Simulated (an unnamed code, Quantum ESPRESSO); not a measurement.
# Gate doping of 1T-TiO2, 1 layer, part 2 of 7

How rigid are the bands of 1T-TiO2, 1 layer under field-effect doping?

Quantum ESPRESSO 7.5; plane-wave DFT, PBE, GBRV ultrasoft pseudopotentials; geometry by the unnamed code with PAW datasets.

So far: The starting structure; Relaxation with the unnamed code.

### 3. Ground state: neutral sheet, no gate

The neutral sheet is the reference for densities and bands.

Level of this step: plane-wave DFT, PBE, GBRV ultrasoft pseudopotentials (Quantum ESPRESSO 7.5).

Contents of g0.in:

```
&control
  prefix = 'g0'
  outdir = './out'
  pseudo_dir = './pseudo'
  calculation = 'scf'
  tprnfor = .true.
  tefield = .true.
  dipfield = .true.
/
&system
  ibrav = 0
  nat = 3
  ntyp = 2
  ecutwfc = 40
  ecutrho = 200
  occupations = 'smearing'
  smearing = 'fd'
  degauss = 0.004
  edir = 3
  emaxpos = 0.22511
  eopreg = 0.01
  eamp = 0.0
  nbnd = 18
/
&electrons
  conv_thr = 1e-07
  mixing_beta = 0.4
  electron_maxstep = 120
  mixing_mode = 'local-TF'
/
ATOMIC_SPECIES
  O   15.9990  o_pbe_v1.2.uspp.F.UPF
  Ti  47.8670  ti_pbe_v1.4.uspp.F.UPF
CELL_PARAMETERS angstrom
  2.98951011960843 -0.00000000000000 -0.00000000000000
  -1.49475505980422 2.58899170845156 0.00000000000000
  -0.00000000000000 0.00000000000000 24.46119212310000
ATOMIC_POSITIONS crystal
  O   0.666666666667 0.333333333333 0.460563680441
  Ti  0.000000000000 -0.000000000000 0.500000001947
  O   0.333333333333 0.666666666667 0.539436317612
K_POINTS automatic
  12 12 1 0 0 0
```

The run is started by

```console
> OMP_NUM_THREADS=1 mpirun -n 4 pw.x -nk 4 -in g0.in > g0.out
```

Log:

```text
Program PWSCF v.7.5 starts
[citation notice left out]

     Parallel version (MPI & OpenMP), running on       4 processor cores
     Number of MPI processes:                 4
     Threads/MPI process:                     1

     MPI processes distributed on     1 nodes
[...]
Current dimensions of program PWSCF are:
     Max number of different atomic species (ntypx) = 10
     Max number of k-points (npk) =  40000
     Max angular momentum in pseudopotentials (lmaxx) =  4
     Presently no symmetry can be used with electric field

     K-points division:     npool     =       4
     Subspace diagonalization in iterative solution of the eigenvalue problem:
     a serial algorithm will be used

     G-vector sticks info
     --------------------
     sticks:   dense  smooth     PW     G-vecs:    dense   smooth      PW
     Sum         439     361    121                61007    43723    8953

     Using Slab Decomposition

     bravais-lattice index     =            0
     lattice parameter (alat)  =       5.6494  a.u.
     unit-cell volume          =    1277.6294 (a.u.)^3
     number of atoms/cell      =            3
     number of atomic types    =            2
     number of electrons       =        24.00
     number of Kohn-Sham states=           18
     kinetic-energy cutoff     =      40.0000  Ry
     charge density cutoff     =     200.0000  Ry
     scf convergence threshold =      1.0E-07
     mixing beta               =       0.4000
     number of iterations used =            8  local-TF  mixing
     Exchange-correlation=  SLA  PW   PBX  PBC
                           (   1   4   3   4   0   0   0)

     celldm(1)=   5.649355  celldm(2)=   0.000000  celldm(3)=   0.000000
     celldm(4)=   0.000000  celldm(5)=   0.000000  celldm(6)=   0.000000

     crystal axes: (cart. coord. in units of alat)
               a(1) = (   1.000000  -0.000000  -0.000000 )
               a(2) = (  -0.500000   0.866025   0.000000 )
               a(3) = (  -0.000000   0.000000   8.182341 )

     reciprocal axes: (cart. coord. in units 2 pi/alat)
               b(1) = (  1.000000  0.577350  0.000000 )
               b(2) = (  0.000000  1.154701  0.000000 )
               b(3) = (  0.000000  0.000000  0.122214 )

     PseudoPot. # 1 for O  read from file:
     ./pseudo/o_pbe_v1.2.uspp.F.UPF
     Pseudo is Ultrasoft + core correction, Zval =  6.0
     Generated by new atomic code, or converted to UPF format
     Using radial grid of  737 points,  5 beta functions with:
                l(1) =   0
                l(2) =   0
                l(3) =   1
                l(4) =   1
                l(5) =   2
     Q(r) pseudized with  8 coefficients,  rinner =    0.900   0.900   0.900
                                                       0.900   0.900

     PseudoPot. # 2 for Ti read from file:
     ./pseudo/ti_pbe_v1.4.uspp.F.UPF
     Pseudo is Ultrasoft + core correction, Zval = 12.0
     Generated by new atomic code, or converted to UPF format
     Using radial grid of  851 points,  6 beta functions with:
                l(1) =   0
                l(2) =   0
                l(3) =   1
                l(4) =   1
                l(5) =   2
                l(6) =   2
     Q(r) pseudized with  6 coefficients,  rinner =    1.000   1.000   1.000
                                                       1.000   1.000

     atomic species   valence    mass     pseudopotential
     O                 6.00    15.99900     O ( 1.00)
     Ti               12.00    47.86700     Ti( 1.00)

     No symmetry found

   Cartesian axes

     site n.     atom                  positions (alat units)
         1        O      tau(   1) = (   0.5000000   0.2886751   3.7684892  )
         2        Ti     tau(   2) = (   0.0000000   0.0000000   4.0911707  )
         3        O      tau(   3) = (  -0.0000000   0.5773503   4.4138521  )

     number of k points=    74  Fermi-Dirac smearing, width (Ry)=  0.0040
                       cart. coord. in units 2pi/alat
        k(    1) = (   0.0000000   0.0000000   0.0000000), wk =   0.0138889
        k(    2) = (   0.0000000   0.0962250   0.0000000), wk =   0.0277778
        k(    3) = (   0.0000000   0.1924501   0.0000000), wk =   0.0277778
        k(    4) = (   0.0000000   0.2886751   0.0000000), wk =   0.0277778
        k(    5) = (   0.0000000   0.3849002   0.0000000), wk =   0.0277778
        k(    6) = (   0.0000000   0.4811252   0.0000000), wk =   0.0277778
        k(    7) = (   0.0000000  -0.5773503   0.0000000), wk =   0.0138889
        k(    8) = (   0.0833333   0.0481125   0.0000000), wk =   0.0277778
        k(    9) = (   0.0833333   0.1443376   0.0000000), wk =   0.0277778
        k(   10) = (   0.0833333   0.2405626   0.0000000), wk =   0.0277778
[...]
k(   74) = (  -0.5000000  -0.8660254   0.0000000), wk =   0.0138889

     Dense  grid:    61007 G-vectors     FFT dimensions: (  25,  25, 216)

     Smooth grid:    43723 G-vectors     FFT dimensions: (  24,  24, 192)

     Check: negative core charge=   -0.000002

     Initial potential from superposition of free atoms

     starting charge      23.0000, renormalised to      24.0000

     negative rho (up, down):  5.561E-03 0.000E+00

     Adding external electric field

     Computed dipole along edir(3) :
        Dipole                0.0000 Ry au,          0.0000 Debye
        Dipole field          0.0000 Ry au,

        Potential amp.       -0.0000 Ry
        Total length         45.7627 bohr

     Starting wfcs are   18 randomized atomic wfcs

     Self-consistent Calculation

     iteration #  1     ecut=    40.00 Ry     beta= 0.40
     Davidson diagonalization with overlap
     ethr =  1.00E-02,  avg # of iterations =  5.0

     negative rho (up, down):  4.900E-03 0.000E+00

     Adding external electric field

     Computed dipole along edir(3) :
        Dipole               -0.0074 Ry au,         -0.0187 Debye
        Dipole field         -0.0001 Ry au,

        Potential amp.        0.0066 Ry
        Total length         45.7627 bohr

     total energy              =    -184.18747374 Ry
     estimated scf accuracy    <       0.54417429 Ry

     iteration #  2     ecut=    40.00 Ry     beta= 0.40
[...]
negative rho (up, down):  4.383E-03 0.000E+00

[...]
total energy              =    -184.20101856 Ry
     estimated scf accuracy    <       0.00136736 Ry

     iteration #  6     ecut=    40.00 Ry     beta= 0.40
[...]
negative rho (up, down):  3.398E-03 0.000E+00

[...]
Dipole               -0.0762 Ry au,         -0.1936 Debye
[...]
total energy              =    -184.20095674 Ry
     estimated scf accuracy    <       0.00059701 Ry

     iteration #  7     ecut=    40.00 Ry     beta= 0.40
[...]
negative rho (up, down):  3.988E-03 0.000E+00

[...]
Dipole               -0.0832 Ry au,         -0.2114 Debye
[...]
total energy              =    -184.20094093 Ry
     estimated scf accuracy    <       0.00028560 Ry

     iteration #  8     ecut=    40.00 Ry     beta= 0.40
[...]
negative rho (up, down):  4.196E-03 0.000E+00

[...]
Dipole               -0.0653 Ry au,         -0.1660 Debye
[...]
total energy              =    -184.20091266 Ry
     estimated scf accuracy    <       0.00017516 Ry

     iteration #  9     ecut=    40.00 Ry     beta= 0.40
[...]
negative rho (up, down):  4.912E-03 0.000E+00

[...]
Dipole               -0.0381 Ry au,         -0.0970 Debye
[...]
total energy              =    -184.20086717 Ry
     estimated scf accuracy    <       0.00015580 Ry

     iteration # 10     ecut=    40.00 Ry     beta= 0.40
[...]
negative rho (up, down):  5.102E-03 0.000E+00

[...]
Dipole               -0.0181 Ry au,         -0.0459 Debye
[...]
total energy              =    -184.20082861 Ry
     estimated scf accuracy    <       0.00009326 Ry

     iteration # 11     ecut=    40.00 Ry     beta= 0.40
[...]
negative rho (up, down):  5.231E-03 0.000E+00

[...]
Dipole               -0.0068 Ry au,         -0.0172 Debye
[...]
total energy              =    -184.20080096 Ry
     estimated scf accuracy    <       0.00015375 Ry

     iteration # 12     ecut=    40.00 Ry     beta= 0.40
[...]
negative rho (up, down):  5.352E-03 0.000E+00

[...]
Dipole               -0.0025 Ry au,         -0.0064 Debye
[...]
total energy              =    -184.20082898 Ry
     estimated scf accuracy    <       0.00001960 Ry

     iteration # 13     ecut=    40.00 Ry     beta= 0.40
[...]
negative rho (up, down):  5.672E-03 0.000E+00

[...]
Dipole               -0.0012 Ry au,         -0.0031 Debye
[...]
total energy              =    -184.20082873 Ry
     estimated scf accuracy    <       0.00000531 Ry

     iteration # 14     ecut=    40.00 Ry     beta= 0.40
[...]
negative rho (up, down):  5.774E-03 0.000E+00

[...]
Dipole               -0.0013 Ry au,         -0.0033 Debye
[...]
total energy              =    -184.20082890 Ry
     estimated scf accuracy    <       0.00000104 Ry

     iteration # 15     ecut=    40.00 Ry     beta= 0.40
[...]
negative rho (up, down):  5.793E-03 0.000E+00

[...]
Dipole               -0.0005 Ry au,         -0.0012 Debye
[...]
total energy              =    -184.20082849 Ry
     estimated scf accuracy    <       0.00000059 Ry

     iteration # 16     ecut=    40.00 Ry     beta= 0.40
[...]
negative rho (up, down):  5.755E-03 0.000E+00

[...]
Dipole               -0.0003 Ry au,         -0.0007 Debye
[...]
End of self-consistent calculation

          k = 0.0000 0.0000 0.0000 (  5481 PWs)   bands (ev):

   -61.8524 -38.1260 -37.8445 -37.8445 -22.9110 -21.1323  -9.1650  -9.1497
    -9.1497  -6.1798  -5.7151  -5.7151  -2.8209  -2.8209  -1.1151   1.3717
     1.3717   1.6750

          k = 0.0000 0.0962 0.0000 (  5464 PWs)   bands (ev):

   -61.8476 -38.1175 -37.8851 -37.8521 -22.8199 -21.1790  -9.1962  -9.0780
    -9.0677  -6.1229  -5.9778  -5.8694  -2.7211  -2.6546  -1.1423   1.1189
     1.3274   1.8576

          k = 0.0000 0.1925 0.0000 (  5492 PWs)   bands (ev):

   -61.8346 -38.0948 -37.9941 -37.8728 -22.5726 -21.3014  -9.2675  -8.8843
    -8.8026  -6.8656  -6.2065  -5.7231  -2.5510  -2.2963  -1.2350   0.6724
     1.2280   2.3699

          k = 0.0000 0.2887 0.0000 (  5466 PWs)   bands (ev):

   -61.8167 -38.1443 -38.0588 -37.9009 -22.2492 -21.4437  -9.3015  -8.6339
    -8.5149  -7.5580  -6.5307  -5.5735  -2.4304  -1.9724  -1.3978   0.4037
     1.1531   3.1635

          k = 0.0000 0.3849 0.0000 (  5464 PWs)   bands (ev):

   -61.7987 -38.2859 -38.0273 -37.9289 -22.0141 -21.4827  -9.4743  -8.4811
    -8.4261  -7.5266  -6.7178  -5.7356  -2.4062  -1.8073  -1.5830   0.4612
     1.1614   4.2159

          k = 0.0000 0.4811 0.0000 (  5474 PWs)   bands (ev):

   -61.7855 -38.3881 -38.0034 -37.9492 -21.9927 -21.3492  -9.8327  -8.3272
    -8.2681  -7.2512  -6.7526  -6.0500  -2.4991  -1.7794  -1.6932   0.6879
     1.2231   5.4644

[...]
the Fermi energy is    -4.1200 ev

!    total energy              =    -184.20082848 Ry
     estimated scf accuracy    <       0.00000009 Ry
     smearing contrib. (-TS)   =      -0.00000000 Ry
     internal energy E=F+TS    =    -184.20082848 Ry

     The total energy is F=E-TS. E is the sum of the following terms:
     one-electron contribution =   -1632.52504477 Ry
     hartree contribution      =     815.68788081 Ry
     xc contribution           =     -32.59799287 Ry
     ewald contribution        =     665.23432834 Ry
     electric field correction =       0.00000000 Ry

     convergence has been achieved in  16 iterations

     negative rho (up, down):  5.755E-03 0.000E+00

     Forces acting on atoms (cartesian axes, Ry/au):

     atom    1 type  1   force =    -0.00000060   -0.00000014   -0.00130174
     atom    2 type  2   force =     0.00000103    0.00000013   -0.00005656
     atom    3 type  1   force =    -0.00000043    0.00000000    0.00135830

     Total force =     0.001882     Total SCF correction =     0.000908
     SCF correction compared to forces is large: reduce conv_thr to get better values

[...]
=------------------------------------------------------------------------------=
   JOB DONE.
=------------------------------------------------------------------------------=
[key lines of the parts left out:]
Dipole field         -0.0000 Ry au,
```

This step gave:

```
free energy                          : -2506.1799 eV
Fermi energy                         : -4.12 eV
dipole along the normal              : -1.46e-4 e·Å
valence top, on the run's zero       : -5.549 eV
conduction bottom, on the run's zero : -2.821 eV
gap by band count                    : 2.728 eV
```

The run needed 16 iterations to bring the estimated error under 1e-07 Ry.

### 4. Density by pp.x

The density shows how far the electrons spill into the vacuum.

Contents of g0.rho.in:

```
&inputpp
  prefix = 'g0'
  outdir = './out'
  filplot = 'g0.rho.dat'
  plot_num = 0
/
```

The run is started by

```console
> OMP_NUM_THREADS=1 mpirun -n 4 pp.x -in g0.rho.in > g0.rho.out
```

Log:

```text
[banner, memory and clock lines left out]
Program POST-PROC v.7.5 starts

          URL

     ./out/g0.save/

     IMPORTANT: XC functional enforced from input :
     Exchange-correlation= PBE
                           (   1   4   3   4   0   0   0)
     Any further DFT definition will be discarded
     Please, verify this is what you really want

     Check: negative core charge=   -0.000002

     negative rho (up, down):  5.755E-03 0.000E+00

     Adding external electric field

     Computed dipole along edir(3) :
        Dipole               -0.0003 Ry au,         -0.0007 Debye
        Dipole field         -0.0000 Ry au,

        Potential amp.        0.0003 Ry
        Total length         45.7627 bohr

     Calling punch_plot, plot_num =   0
     Writing data to file  g0.rho.dat
     Message from routine chdens:
     namelist plot not found or invalid, exiting
```

Hardware: 4 MPI ranks.

Read from the output:

| Quantity | Value |
| --- | --- |
| electrons by integration | 24.00 e |

Mean over planes. Table of valence density, planar mean by z:

| z (Å) | valence density, planar mean (e/Å³) |
| --- | --- |
| 8 | 1.8e-5 |
| 9 | 5.3e-4 |
| 10 | 0.0201 |
| 11 | 0.719 |
| 12 | 1.40 |
| 13 | 0.959 |
| 14 | 0.118 |
| 15 | 0.00276 |
| 16 | 8.2e-5 |

Valence density in the ca plane at fractional y = 0.333, with atoms of O within 0.2 Å of it. It is the smooth field of the valence electrons, not physical close to the nuclei.

Ten steps, logarithmic in the rise over the least value, from '0' (0.0 e/Å³) to '9' (6.3 e/Å³), each cell a mean:
```
00000000000000000024665433221000000000000000
00000000000000000136997532110000000000000000
00000000000000000147998532110000000000000000
00000000000000000136887432110000000000000000
00000000000000000013555433321000000000000000
00000000000000000011234444432100000000000000
00000000000000000001224555542100000000000000
00000000000000000012334444432000000000000000
```
Columns run along c (16.0 Å, from fractional 0.15 to 0.81 of the cell), rows up along a (3.0 Å). Atoms in or near the plane, at fractional coordinates: O at (0.46, 0.67).

### 5. Electrostatic potential

The neutral sheet's potential is written as the reference.

Contents of g0.pot.in:

```
&inputpp
  prefix = 'g0'
  outdir = './out'
  filplot = 'g0.pot.dat'
  plot_num = 11
/
```

The run is started by

```console
> OMP_NUM_THREADS=1 mpirun -n 4 pp.x -in g0.pot.in > g0.pot.out
```

Hardware: 4 MPI ranks.

(Continued in part 3 of 7.)

[Logs are printed without paths, hosts, clocks, repeated set-up lines and the standing remarks that a program may print on its own settings, such as how far it seeks lower states.]

[Hosts, paths, dates, database ids (printed as entryN), source tags and the programs' standing remarks are cut or masked in the printed files.]

[Maps of the electrostatic potential energy from the unnamed code leave out the sawtooth potential of an applied field or a dipole correction, so their vacuum need not be flat; planar profiles and work functions include it.]
